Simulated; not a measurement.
## NiSb in the zinc-blende structure: parallel and opposed starts

Aim: find out whether NiSb in the zinc-blende structure keeps magnetic moments.

Method: PBE with U = 4.8 eV on Ni d, ortho-atomic projectors; plane waves, U on orthogonalised atomic orbitals unless named otherwise, collinear spin, no spin–orbit coupling.

## Step 1: The starting structure

Symmetry: F-43m, No. 216, cubic system. The conventional cell has a = 5.573 Å, b = 5.573 Å, c = 5.573 Å, α = 90.00°, β = 90.00°, γ = 90.00°. Nearest to Ni lie 4 Sb at 2.41 Å. Nearest to Sb lie 4 Ni at 2.41 Å. zincblende prototype, lattice guessed from radii. Farther neighbours are not listed.

Structure file:

```cif
data_structure
_symmetry_space_group_name_H-M 'P 1'
_symmetry_Int_Tables_number 1
_cell_length_a 3.9410
_cell_length_b 3.9410
_cell_length_c 3.9410
_cell_angle_alpha 60.000
_cell_angle_beta 60.000
_cell_angle_gamma 60.000
_cell_volume 43.28
loop_
_atom_site_label
_atom_site_type_symbol
_atom_site_fract_x
_atom_site_fract_y
_atom_site_fract_z
_atom_site_occupancy
Ni1 Ni 0.00000 0.00000 0.00000 1
Sb2 Sb 0.25000 0.25000 0.25000 1
```

This cell was built for the study (zincblende prototype, lattice guessed from radii), not taken from an experiment; the compound need not form in this structure.

The cell was relaxed beforehand under PBEsol with U = 6 eV on Ni d, ortho-atomic projectors, from parallel moments.

## Step 2: Probe run

One run in the crystal's own cell, under PBE with U = 4.8 eV on Ni d, ortho-atomic projectors, shows which elements keep a moment. Transition or f elements with 0.3 μB or more enter the spin model; moments induced on other atoms do not.

input.yaml reads:

```yaml
crystal:
  lattice:
    - [0.0, 2.786690176, 2.786690176]
    - [2.786690176, 0.0, 2.786690176]
    - [2.786690176, 2.786690176, 0.0]
  atoms:
    - { symbol: Ni, position: [0.0, 0.0, 0.0], spin: 1.0 }
    - { symbol: Sb, position: [0.25, 0.25, 0.25] }
magnetization:
  spin_polarized: true
kpoints:
  mp_grid: { grid: [12, 12, 12] }
hamiltonian:
  xc: pbe
  hubbard:
    sites: [{ species: Ni, l: d, u_eff: 4.8 }]
    projectors: ortho-atomic
scf:
  occupations: { method: fermi_dirac, width: 0.1 }
output:
  eigenvalues: true
```

Started as:

```console
dft run input.yaml --threads 4 --pin off --max-ram 8192MiB --backend cpu --events-out ev --progress --plain --runs-dir out
```

Numbers of over 12 decimals in the logs are rounded to 6 here.

The program printed:

```text
Engine: dft, aarch64-unknown-linux-gnu
Pseudopotentials: kind: paw
Pseudopotential: Ni, paw, valence charge 18, recommended cutoff 420 eV (normal), Ni.paw
Pseudopotential: Sb, paw, valence charge 15, recommended cutoff 420 eV (normal), Sb.paw
Functional definition: PBE
  parameter kappa = 0.804
  parameter beta = 0.066725
  exchange = pbe_x(kappa = kappa, mu = beta*pi^2/3)
  correlation = pbe_c(beta = beta)
Crystal: 2 atoms, lattice volume = 43.281 Å³
Basis set: ecut = 420 eV, 869 PW (Γ)
Bands: 21, of which v1, the nominal top of the filled ones, is band 17 counted from 1 (16 counted from 0)
Symmetry: 24 space group operations
Space group: F-43m (ITA 216), of the structure as read, at distance tolerance 3.5e-5 Å
Magnetic group: BNS 216.74 (UNI 1576), of the structure as read, at distance tolerance 3.5e-5 Å
k-points: 72 of 1728 (time reversal used)
Non-local potential: Ni, projectors of the file, l = 0: 3, l = 1: 2, l = 2: 3, l = 3: 1
Non-local potential: Sb, projectors of the file, l = 0: 2, l = 1: 2, l = 2: 2, l = 3: 2
PAW form: soft (Blöchl's): semilocal exchange-correlation on the pseudo side does not see the compensation charge
PAW one-centre angular grid: Ni, 590 points (default); XC on 64 Gauss nodes
PAW one-centre angular grid: Sb, 590 points (default); XC on 64 Gauss nodes
Initial density: superposition of atomic densities (chi_scale 0.1, normalization cell)
Starting moments: Σ|m| = 1 μB on 1 of 2 sites
Initial wavefunctions: pseudopotential atomic-orbital guess
Functional: x = pbe(κ = 0.804, μ = 0.219515), c = pbe(β = 0.066725)
SCF iter   1: F=—  HF=-12323.551750 eV  |F-HF|=—  |Δ(HF+E_count)|=         —  Δρ=1.54e-1 (↑4.36e-2 ↓1.54e-1)  dr2=1.45e1  dr2_m=1.29e0  M=0.140 μB ∫|m|=0.168 μB  β_m=0.30  ethr=3.10e-3  ⟨swp⟩=5.4  Hψ=13082  notcnv=0
preconditioner: auto → Kerker (q_TF=auto, 2.608 Å⁻¹)  [metal: Δε(μ)=0.021 eV  Ē_g=19.341 eV  σ=0.100 eV  W_gap=0.05  n_scr=14 (ndim 8)  ℏωp=28.2 eV  f_vac=0.001  D(μ)=1.16/eV (n_scr^D=8)]
spin=Collinear: Kerker preconditioning applied to the charge; magnetization (m = ρ↑ − ρ↓) channel mixes plain (no charge-response kernel on spin).
SCF iter   2: F=—  HF=-12322.069633 eV  |F-HF|=—  |Δ(HF+E_count)|=    1.48e0  Δρ=3.80e-2 (↑3.80e-2 ↓3.32e-2)  dr2=8.37e-1  dr2_m=3.54e-1  M=0.263 μB ∫|m|=0.304 μB  β_m=0.30  ethr=3.10e-3  ⟨swp⟩=3.4  Hψ=7821  notcnv=0  defer=20
SCF iter   3: F=—  HF=-12321.937522 eV  |F-HF|=—  |Δ(HF+E_count)|=   1.32e-1  Δρ=4.13e-2 (↑1.94e-2 ↓4.13e-2)  dr2=1.05e0  dr2_m=2.83e-1  M=0.188 μB ∫|m|=0.230 μB  β_m=0.30  ethr=2.54e-3  ⟨swp⟩=2.6  Hψ=5583  notcnv=0  defer=17
[...]
SCF iter  16: F=-12321.786320 eV  HF=-12321.786320 eV  |F-HF|=4.16e-9  |Δ(HF+E_count)|=   1.04e-7  Δρ=2.24e-6 (↑2.01e-6 ↓2.24e-6)  dr2=1.26e-8  dr2_m=2.90e-10  M=0.000 μB ∫|m|=0.000 μB  β_m=0.96  ethr=2.09e-10  ⟨swp⟩=1.0  Hψ=8384  notcnv=0
iter 17 did not close the SCF: its close was put off for a magnetic moment that had not settled (scf_convergence_deferred on its scf_iter line)
SCF iter  17: F=-12321.786320 eV  HF=-12321.786320 eV  |F-HF|=3.82e-11  |Δ(HF+E_count)|=   5.39e-9  Δρ=1.48e-6 (↑1.48e-6 ↓1.16e-6)  dr2=4.40e-9  dr2_m=3.71e-11  M=-0.000 μB ∫|m|=0.000 μB  β_m=0.98  ethr=3.81e-11  ⟨swp⟩=1.0  Hψ=7202  notcnv=0
SCF iter  18: F=-12321.786320 eV  HF=-12321.786320 eV  |F-HF|=2.18e-11  |Δ(HF+E_count)|=   1.40e-9  Δρ=2.63e-7 (↑1.83e-7 ↓2.63e-7)  dr2=4.84e-11  dr2_m=1.26e-11  M=-0.000 μB ∫|m|=0.000 μB  ethr=1.33e-11  ⟨swp⟩=1.0  Hψ=7606  notcnv=0
SCF 1 converged in 18 iterations: F = -12321.786320 eV  dr2 = 4.84e-11
[...]
WARN: the starting moments were not kept: the SCF closed with an absolute magnetisation of 5.5e-6 μB, where they sum to 1 μB in size (1 site). That is at most 0.1 of that sum. Measured as dr2_m measures the in/out step, that magnetisation stands 3.2e-11 eV from none, at or under the dr2_threshold of 1.0e-7 eV: it is no larger than a step whose dr2_m would equal this threshold. The system may hold no moment; this SCF  [...]
SCF converged after 18 iterations
Magnetization: -0.0000 μB (16.5000 up, 16.5000 down)
Absolute magnetization: 0.0000 μB (∫|ρ↑−ρ↓|, with the PAW one-centre terms)
Spin contamination: 0.0000 ħ² per cell (⟨S²⟩ above its minimum at these occupations)
Per-site moments (μB) at R_I (Å): [(-3.2859738676591036e-6, 0.995505), (6.369153870255947e-7, 0.995505)]
Free energy (F): -12321.786320 eV
Harris-Foulkes:  -12321.786320 eV  (|F-HF|=2.18e-11)
Internal energy: -12321.741803 eV  (E = F + TS)
E sigma→0 (E₀):  -12321.764062 eV
Entropy (-TS):   -0.044517 eV (-22.259 meV/atom)
Fermi energy:    10.528506 eV
--- Per-component energies (eV) ---
  E_band       = -567.463300
  E_kinetic    = 496.373248
  E_local      = -6349.842954  (includes V_loc(G=0)·N_el)
  E_nonlocal   = 1010.779693
  E_hartree    = 2769.945167
  E_xc         = -222.774347
  E_vxc        = -205.016208  (∫ρ·V_xc dr)
  E_hubbard    = 1.836307  (on-site DFT+U / exact-exchange correction)
  E_vhub       = -18.303492  (the Hubbard potential's part of the band-sum identity)
  E_paw        = -6217.006633  (= ΣΔE_a)
  E_vpaw       = -1041.344683  (= ΣTr[D̂ρ^β])
  E_aug_tail   = 0.000538  (compensation charges beyond the density's cutoff)
  E_ewald      = -3811.052821
  E_smearing   = -0.044517  (= −TS)
  E_closure    = -0.000000  (closes the sum)
  Σ components = -12321.786320   (vs F -12321.786320, Δ=0.00e0)
--- Band table (eV; the first three rows and the last of 144) ---
  k-point 0 ↑: bands = [... 13 lower, 7.9592, 7.9592, 14.4925, 14.4925, 14.4925, 16.6743, 17.3581, 17.3581]
  k-point 1 ↑: bands = [... 13 lower, 7.9537, 7.9537, 13.5290, 14.2861, 14.2861, 16.8494, 17.6026, 17.6026]
  k-point 2 ↑: bands = [... 13 lower, 7.9469, 7.9469, 11.9629, 13.8367, 13.8367, 16.6461, 18.0758, 18.0758]
  k-point 71 ↓: bands = [... 13 lower, 8.1468, 8.2875, 8.8141, 8.9216, 9.8945, 18.0242, 18.8758, 19.4206]
Occupation matrices written to <dir>
```

Run time: 11 s. Hardware: 4 threads of Arm Neoverse N1, shared host; peak memory 0.46 GiB.

No atom keeps a moment above 0.05 μB.

The run ends non-magnetic; no element reaches 0.3 μB.

## Step 3: Parallel start

The parallel start is run again with a narrower occupation width, which is kinder to small moments.

input.yaml: that of step 2 with these lines changed.

```diff
@@ -18,3 +18,3 @@
 scf:
-  occupations: { method: fermi_dirac, width: 0.1 }
+  occupations: { method: fermi_dirac, width: 0.08 }
 output:
```

The program printed:

```text
[...]
Crystal: 2 atoms, lattice volume = 43.281 Å³
Basis set: ecut = 420 eV, 869 PW (Γ)
Bands: 21, of which v1, the nominal top of the filled ones, is band 17 counted from 1 (16 counted from 0)
[... 1 set-up line left out ...]
[...]
k-points: 72 of 1728 (time reversal used)
[...]
Starting moments: Σ|m| = 1 μB on 1 of 2 sites
[...]
SCF iter   1: F=—  HF=-12323.544883 eV  |F-HF|=—  |Δ(HF+E_count)|=         —  Δρ=1.54e-1 (↑4.36e-2 ↓1.54e-1)  dr2=1.45e1  dr2_m=1.30e0  M=0.137 μB ∫|m|=0.167 μB  β_m=0.30  ethr=3.10e-3  ⟨swp⟩=5.4  Hψ=13139  notcnv=0
[...]
SCF iter  17: F=-12321.778357 eV  HF=-12321.778357 eV  |F-HF|=8.37e-11  |Δ(HF+E_count)|=   5.13e-9  Δρ=1.42e-6 (↑1.42e-6 ↓1.13e-6)  dr2=4.20e-9  dr2_m=2.94e-11  M=-0.000 μB ∫|m|=0.000 μB  ethr=3.54e-11  ⟨swp⟩=1.0  Hψ=7178  notcnv=0
SCF 1 converged in 17 iterations: F = -12321.778357 eV  dr2 = 4.20e-9
[...]
SCF converged after 17 iterations
Magnetization: -0.0000 μB (16.5000 up, 16.5000 down)
Absolute magnetization: 0.0000 μB (∫|ρ↑−ρ↓|, with the PAW one-centre terms)
[...]
Per-site moments (μB) at R_I (Å): [(-4.42390498552838e-6, 0.995505), (5.015807917514985e-7, 0.995505)]
Free energy (F): -12321.778357 eV
[...]
Internal energy: -12321.750282 eV  (E = F + TS)
E sigma→0 (E₀):  -12321.764320 eV
Entropy (-TS):   -0.028075 eV (-14.038 meV/atom)
Fermi energy:    10.528893 eV
[...]
--- Band table (eV; the first three rows and the last of 144) ---
  k-point 0 ↑: bands = [... 13 lower, 7.9601, 7.9601, 14.4928, 14.4928, 14.4928, 16.6740, 17.3582, 17.3582]
  k-point 1 ↑: bands = [... 13 lower, 7.9546, 7.9546, 13.5293, 14.2863, 14.2863, 16.8492, 17.6027, 17.6027]
  k-point 2 ↑: bands = [... 13 lower, 7.9478, 7.9478, 11.9634, 13.8369, 13.8369, 16.6461, 18.0759, 18.0759]
  k-point 71 ↓: bands = [... 13 lower, 8.1485, 8.2883, 8.8140, 8.9232, 9.8951, 18.0242, 18.8757, 19.4206]
Occupation matrices written to <dir>
```

Wall time 10 s (4 threads); peak memory 0.46 GiB.

No atom keeps a moment above 0.05 μB.

The run ends non-magnetic.

## Step 4: Compensated q=(0,1/2,1/2) +− start

Some crystals lose a parallel moment but keep an opposed one, so this pattern is tried.

input.yaml, the sections that differ from step 3:

```yaml
crystal:
  lattice:
    - [0.0, 2.786690176, 2.786690176]
    - [5.573380352, 0.0, 5.573380352]
    - [5.573380352, 2.786690176, 2.786690176]
  atoms:
    - { symbol: Ni, position: [0.0, 0.0, 0.0], spin: 1.0 }
    - { symbol: Ni, position: [0.0, 0.5, 0.0], spin: -1.0 }
    - { symbol: Sb, position: [0.25, 0.0, 0.25] }
    - { symbol: Sb, position: [0.25, 0.5, 0.25] }
output:
  eigenvalues: true
  write_density: true
  write_potential: true
  elf: true
  volumetric_format: npy
# magnetization, kpoints, hamiltonian, scf: as in step 3
```

The program printed:

```text
[...]
Crystal: 4 atoms, lattice volume = 86.562 Å³
Basis set: ecut = 420 eV, 1715 PW (Γ)
Bands: 41, of which v1, the nominal top of the filled ones, is band 33 counted from 1 (32 counted from 0)
Symmetry: 8 space group operations
[...]
k-points: 196 of 1728 (time reversal used)
[...]
Starting moments: Σ|m| = 2 μB on 2 of 4 sites
[...]
k-point 1 ↑: bands = [... 29 lower, 8.1078, 8.7179, 9.9048, 10.2172, 13.5291, 14.2861, 14.2862, 15.1329, ... 4 higher]
  k-point 2 ↑: bands = [... 29 lower, 8.0890, 8.8114, 9.8421, 10.6261, 11.9631, 13.8367, 13.8368, 15.3764, ... 4 higher]
  k-point 195 ↓: bands = [... 29 lower, 8.2885, 8.8139, 8.8139, 8.9222, 8.9222, 9.8951, 9.8951, 18.0241, ... 4 higher]
Occupation matrices written to <dir>
[key lines of the parts left out:]
SCF converged after 17 iterations
Magnetization: 0.0000 μB (33.0000 up, 33.0000 down)
Free energy (F): -24643.556463 eV
Fermi energy:    10.525945 eV
```

The job ended after 2.7 min (4 threads; peak memory 1.6 GiB).

No atom keeps a moment above 0.05 μB.

The run ends non-magnetic.

## Step 5: Compensated q=(0,0,1/2) +− start

Some crystals lose a parallel moment but keep an opposed one, so this pattern is tried.

This run holds the same structure in another cell (b 7.882 → 3.941 Å, c 6.826 → 7.882 Å, α 30.0 → 60.0°, β 54.7 → 60.0°).

input.yaml, the sections that differ from step 4:

```yaml
crystal:
  lattice:
    - [0.0, 2.786690176, 2.786690176]
    - [2.786690176, 0.0, 2.786690176]
    - [5.573380352, 5.573380352, 0.0]
  atoms:
    - { symbol: Ni, position: [0.0, 0.0, 0.0], spin: 1.0 }
    - { symbol: Ni, position: [0.0, 0.0, 0.5], spin: -1.0 }
    - { symbol: Sb, position: [0.25, 0.25, 0.125] }
    - { symbol: Sb, position: [0.25, 0.25, 0.625] }
kpoints:
  mp_grid: { grid: [12, 12, 6] }
output:
  eigenvalues: true
# magnetization, hamiltonian, scf: as in step 4
```

The program printed:

```text
[...]
Crystal: 4 atoms, lattice volume = 86.562 Å³
Basis set: ecut = 420 eV, 1701 PW (Γ)
Bands: 41, of which v1, the nominal top of the filled ones, is band 33 counted from 1 (32 counted from 0)
Symmetry: 6 space group operations
[...]
k-points: 98 of 864 (time reversal used)
[...]
Starting moments: Σ|m| = 2 μB on 2 of 4 sites
[...]
k-point 1 ↑: bands = [... 29 lower, 8.0714, 8.7023, 12.6790, 12.6790, 13.5293, 14.2863, 14.2863, 16.1308, ... 4 higher]
  k-point 2 ↑: bands = [... 29 lower, 8.0124, 9.3770, 11.9634, 12.9513, 12.9513, 13.8369, 13.8369, 16.2387, ... 4 higher]
  k-point 97 ↓: bands = [... 29 lower, 8.1070, 8.7672, 8.7672, 9.4621, 9.4621, 11.0576, 11.0576, 16.3317, ... 4 higher]
Occupation matrices written to <dir>
[key lines of the parts left out:]
SCF converged after 18 iterations
Magnetization: 0.0000 μB (33.0000 up, 33.0000 down)
Free energy (F): -24643.556714 eV
Fermi energy:    10.528914 eV
```

Run time: 90 s. Hardware: 4 threads; peak memory 0.94 GiB; 5.9 min of CPU time.

No atom keeps a moment above 0.05 μB.

The run ends non-magnetic.

## Step 6: Results

```
start “parallel +”                   : non-magnetic
start “compensated q=(0,1/2,1/2) +−” : non-magnetic
start “compensated q=(0,0,1/2) +−”   : non-magnetic
```

NiSb in the zinc-blende structure keeps no moment at this level from any start that finished. The cell was built from a prototype and relaxed; a distortion that needs a larger cell, or another structure that the compound may prefer, is not captured.

[Logs and program files are shortened in this print: banners, set-up blocks, solver, clock and traceback lines can be left out without a mark of their own.]

[Logs are printed without paths, hosts, clocks, repeated set-up lines and the standing remarks that a program may print on its own settings, such as how far it seeks lower states.]

[Hosts, paths, dates, database ids (printed as entryN), source tags and the programs' standing remarks are cut or masked in the printed files.]

[Where a cell is said to come from a database of computed structures, the database is the Materials Project.]
